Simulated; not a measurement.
# What other settings do to the phonons of SbAs (model cell, started as rocksalt type), part 2 of 2

Which inputs matter for the phonons of SbAs (model cell, started as rocksalt type), and which break the run?

DFT PBEsol, scalar-relativistic, plane waves, PAW.

So far, highest frequency on the path or at a solved wavevector (cm⁻¹): step 3 (the dispersion) 184.

The structure was built from a prototype and need not be the compound's stable phase.

**5. Test: response accuracy low**

The change under test: response accuracy low. The key sets when the response loops end. Against the base run the input also has a 2×2×2 q mesh.

Input file input.yaml:

```yaml
crystal:
  lattice:
    - [0.0, 2.8813061903, 2.8813061903]
    - [2.8813061903, 0.0, 2.8813061903]
    - [2.8813061903, 2.8813061903, 0.0]
  atoms:
    - { symbol: Sb, position: [0.0, 0.0, 0.0] }
    - { symbol: As, position: [0.5, 0.5, 0.5] }
kpoints:
  mp_grid: { grid: [12, 12, 12] }
hamiltonian:
  xc: pbesol
scf:
  occupations: { method: methfessel_paxton, width: 0.2 }
output:
  eigenvalues: true
phonons:
  method: dfpt
  qmesh: [2, 2, 2]
  temperatures: { t_max: 1000, t_step: 50 }
  qpath:
    path:
      - [[0.0, 0.0, 0.0], [0.5, 0.0, 0.5], [0.625, 0.25, 0.625]]
      - [[0.375, 0.375, 0.75], [0.0, 0.0, 0.0], [0.5, 0.5, 0.5], [0.5, 0.25, 0.75], [0.5, 0.0, 0.5]]
    npoints: 10
  response_accuracy: low
```

Command:

```sh
dft run input.yaml --threads 4 --pin off --max-ram 7168MiB --backend cpu --events-out ev --progress --plain --runs-dir out
```

Numbers of over 12 decimals in the logs are rounded to 6 here.

Output:

```text
[...]
Crystal: 2 atoms, lattice volume = 47.841 Å³
Basis set: ecut = 420 eV, 941 PW (Γ), exchange–correlation on 60×60×60 points (8 copies of the dense FFT grid, shifted against one another)
Bands: 19, of which v1, the nominal top of the filled ones, is band 15 counted from 1 (14 counted from 0)
Symmetry: 48 space group operations
k-points: 72 of 1728
[...]
SCF iter   1: F=—  HF=-11221.049688 eV  |F-HF|=—  |Δ(HF+E_count)|=         —  Δρ=2.78e-3  dr2=6.06e-3  ethr=1.77e-3  ⟨swp⟩=5.2  Hψ=6279  notcnv=0
[...]
SCF iter   9: F=-11221.046693 eV  HF=-11221.046693 eV  |F-HF|=1.82e-12  |Δ(HF+E_count)|=  1.09e-10  S|Δr|=    0.00e0  Δρ=1.27e-7  dr2=5.68e-12  ethr=1.00e-12  ⟨swp⟩=4.3  Hψ=6597  notcnv=0
SCF 1 converged in 9 iterations: F = -11221.046693 eV  dr2 = 5.68e-12
[...]
SCF iter   4: F=-11221.046693 eV  HF=-11221.046693 eV  |F-HF|=1.82e-12  |Δ(HF+E_count)|=  5.46e-12  S|Δr|=    0.00e0  Δρ=1.34e-7  dr2=3.38e-12  ethr=1.00e-12  ⟨swp⟩=2.0  Hψ=2736  notcnv=0
SCF 2 converged in 4 iterations: F = -11221.046693 eV  dr2 = 3.38e-12
[...]
SCF converged after 9 iterations
[...]
Free energy (F): -11221.046693 eV
[...]
Internal energy: -11221.045452 eV  (E = F + TS)
E sigma→0 (E₀):  -11221.046383 eV
Entropy (-TS):   -0.001241 eV (-0.620 meV/atom)
Fermi energy:    11.147655 eV
[...]
--- Band table (eV; the first three rows and the last of 72) ---
  k-point 0: bands = [... 11 lower, 6.3765, 9.2932, 9.2932, 9.2932, 14.9349, 14.9349, 14.9349, 16.4399]
  k-point 1: bands = [... 11 lower, 5.9214, 9.3054, 9.3054, 9.5756, 14.5052, 14.5052, 14.6024, 16.3527]
  k-point 2: bands = [... 11 lower, 4.9197, 9.3516, 9.3516, 10.0657, 13.6257, 13.6257, 13.9019, 16.4143]
  k-point 71: bands = [... 11 lower, 1.8662, 5.6467, 5.6467, 11.1572, 11.6003, 16.5979, 16.5979, 18.1647]
[...]
ASR residual: 2.963e-4 → 0.000e0 eV/Å²; symmetrization residual: 2.580e-4 eV/Å²
  ASR residual per site (eV/Å²): 1.76e-4 2.96e-4
  Γ frequencies (cm⁻¹): -143.37 -143.37 -143.37 0.00 0.00 0.00
--- Phonons (arbitrary-q DFPT): 3 irreducible q on the 2×2×2 mesh ---
[...]
interpolated dispersion: 62 rows × 6 modes
[...]
```

It took 39 s on 4 threads of Arm Neoverse V2, shared host; peak memory 1.3 GiB; 2.5 min of CPU time.

Numbers from this step:

- sum-rule residual before enforcement: 2.96e-4 eV/Å²
- highest frequency on the path or at a solved wavevector: 163.7 cm⁻¹

Frequencies (cm⁻¹) solved at each irreducible wavevector; negative means imaginary. Frequencies by wavevector, by row:

```csv
q in reciprocal lattice units,star,mode 1,mode 2,mode 3,mode 4,mode 5,mode 6
0 0 0,1,-143.4,-143.4,-143.4,0,0,0
0 0 -0.5,4,109,109,145.9,147.2,147.2,163.7
0 -0.5 -0.5,3,42.6,42.6,62,89,100.8,100.8
```

Patterns of degenerate modes are one choice out of their space. The modes at Γ (shares of kinetic energy by element, %) (negative means imaginary):

```csv
mode,frequency (cm⁻¹),symmetry,Sb %,As %
1,-143.4,T1u,38,62
2,-143.4,T1u,38,62
3,-143.4,T1u,38,62
4,0.0,acoustic,62,38
5,0.0,acoustic,62,38
6,0.0,acoustic,62,38
```

With response accuracy low the modes at Γ move by less than 0.1 cm⁻¹.

**6. Test: Fermi-Dirac smearing 0.025 eV**

The change under test: Fermi-Dirac smearing 0.025 eV. Smearing changes how the states near the Fermi level or the gap screen a displacement. Against the base run the input also has a 2×2×2 q mesh.

input.yaml, as its differences from that of step 5:

```diff
@@ -13,3 +13,3 @@
 scf:
-  occupations: { method: methfessel_paxton, width: 0.2 }
+  occupations: { method: fermi_dirac, width: 0.025 }
 output:
@@ -25,2 +25 @@
     npoints: 10
-  response_accuracy: low
```

Output:

```text
[...]
Crystal: 2 atoms, lattice volume = 47.841 Å³
Basis set: ecut = 420 eV, 941 PW (Γ), exchange–correlation on 60×60×60 points (8 copies of the dense FFT grid, shifted against one another)
Bands: 19, of which v1, the nominal top of the filled ones, is band 15 counted from 1 (14 counted from 0)
Symmetry: 48 space group operations
k-points: 72 of 1728
[...]
SCF iter   1: F=—  HF=-11221.050234 eV  |F-HF|=—  |Δ(HF+E_count)|=         —  Δρ=2.88e-3  dr2=6.60e-3  ethr=1.77e-3  ⟨swp⟩=6.2  Hψ=6788  notcnv=0
[...]
SCF iter   8: F=-11221.047088 eV  HF=-11221.047088 eV  |F-HF|=0.00e0  |Δ(HF+E_count)|=  1.16e-10  Δρ=5.94e-8  dr2=8.80e-13  ethr=1.00e-12  ⟨swp⟩=4.5  Hψ=6479  notcnv=0
SCF 1 converged in 8 iterations: F = -11221.047088 eV  dr2 = 8.80e-13
[...]
SCF iter   4: F=-11221.047088 eV  HF=-11221.047088 eV  |F-HF|=9.09e-12  |Δ(HF+E_count)|=  9.09e-12  Δρ=1.97e-7  dr2=9.83e-12  ethr=1.00e-12  ⟨swp⟩=2.1  Hψ=2847  notcnv=0
SCF 2 converged in 4 iterations: F = -11221.047088 eV  dr2 = 9.83e-12
[...]
SCF converged after 8 iterations
Free energy (F): -11221.047088 eV
[...]
Internal energy: -11221.045052 eV  (E = F + TS)
E sigma→0 (E₀):  -11221.046070 eV
Entropy (-TS):   -0.002036 eV (-1.018 meV/atom)
Fermi energy:    11.143025 eV
[...]
--- Band table (eV; the first three rows and the last of 72) ---
  k-point 0: bands = [... 11 lower, 6.3757, 9.2922, 9.2922, 9.2922, 14.9348, 14.9348, 14.9348, 16.4397]
  k-point 1: bands = [... 11 lower, 5.9207, 9.3044, 9.3044, 9.5747, 14.5050, 14.5050, 14.6021, 16.3525]
  k-point 2: bands = [... 11 lower, 4.9190, 9.3506, 9.3506, 10.0648, 13.6255, 13.6255, 13.9015, 16.4141]
  k-point 71: bands = [... 11 lower, 1.8673, 5.6461, 5.6461, 11.1555, 11.6008, 16.5969, 16.5969, 18.1645]
[...]
ASR residual: 1.620e-5 → 0.000e0 eV/Å²; symmetrization residual: 8.960e-6 eV/Å²
  ASR residual per site (eV/Å²): 1.62e-5 8.93e-6
  Γ frequencies (cm⁻¹): -141.17 -141.17 -141.17 0.00 0.00 0.00
--- Phonons (arbitrary-q DFPT): 3 irreducible q on the 2×2×2 mesh ---
[...]
interpolated dispersion: 62 rows × 6 modes
[...]
```

It took 46 s on 4 threads; peak memory 1.3 GiB; 2.9 min of CPU time.

Numbers from this step:

| Item | Value |
| --- | --- |
| sum-rule residual before enforcement | 1.62e-5 eV/Å² |
| lowest frequency on the path | -141.2 cm⁻¹ |
| highest frequency on the path or at a solved wavevector | 162.4 cm⁻¹ |
| highest optical mode at the zone centre (no LO-TO term) | -141.2 cm⁻¹ |
| lowest optical zone-centre mode | -141.2 cm⁻¹ |
| lowest mode on the q mesh (acoustic modes at Γ apart) | -141.2 cm⁻¹ |

Frequencies (cm⁻¹) solved at each irreducible wavevector; negative means imaginary. Frequencies by wavevector, by row:

```csv
q in reciprocal lattice units,star,mode 1,mode 2,mode 3,mode 4,mode 5,mode 6
0 0 0,1,-141.2,-141.2,-141.2,0,0,0
0 0 -0.5,4,109.2,109.2,143.5,147.1,147.1,162.4
0 -0.5 -0.5,3,43.1,43.1,63.2,90.6,100.4,100.4
```

Patterns of degenerate modes are one choice out of their space. Modes at Γ, with each element's share of the kinetic energy (negative means imaginary):

```csv
mode,frequency (cm⁻¹),symmetry,Sb %,As %
1,-141.2,T1u,38,62
2,-141.2,T1u,38,62
3,-141.2,T1u,38,62
4,0.0,acoustic,62,38
5,0.0,acoustic,62,38
6,0.0,acoustic,62,38
```

With Fermi-Dirac smearing 0.025 eV the modes at Γ move by up to 2.2 cm⁻¹.

**7. What came out**

```
highest optical mode at the zone centre (no LO-TO term), base                          : -143 cm⁻¹
lowest optical zone-centre mode, base                                                  : -143 cm⁻¹
highest optical mode at the zone centre (no LO-TO term), response accuracy low         : -143 cm⁻¹
lowest optical zone-centre mode, response accuracy low                                 : -143 cm⁻¹
highest optical mode at the zone centre (no LO-TO term), Fermi-Dirac smearing 0.025 eV : -141 cm⁻¹
lowest optical zone-centre mode, Fermi-Dirac smearing 0.025 eV                         : -141 cm⁻¹
```

Of the tests that ran, the largest move (2.2 cm⁻¹) comes with Fermi-Dirac smearing 0.025 eV. With field response on the run ended with an error: a field response asked of a metal. With response accuracy low the modes at Γ move by less than 0.1 cm⁻¹. With Fermi-Dirac smearing 0.025 eV the modes at Γ move by up to 2.2 cm⁻¹. The base run itself has imaginary modes: it ran to its end, but the structure is not a minimum. With no gap, or one that is small against the smearing, the frequencies hang on the k mesh and the smearing, most of all near Kohn anomalies. A semilocal functional can close a gap that the real compound would have, so the metallic treatment may be an artefact of the level. Spin-orbit coupling is left out, which can matter for the heavy elements here. A phonon run warned that its eigensolver left some bands unconverged in a pass. The starting cell was built on a prototype and not taken from a measurement, so the phase need not exist. These are harmonic frequencies at zero temperature: anharmonic shifts, linewidths and thermal expansion are left out.

[Logs are printed without paths, hosts, clocks, repeated set-up lines and the standing remarks that a program may print on its own settings, such as how far it seeks lower states.]

[Hosts, paths, dates, database ids (printed as entryN), source tags and the programs' standing remarks are cut or masked in the printed files.]
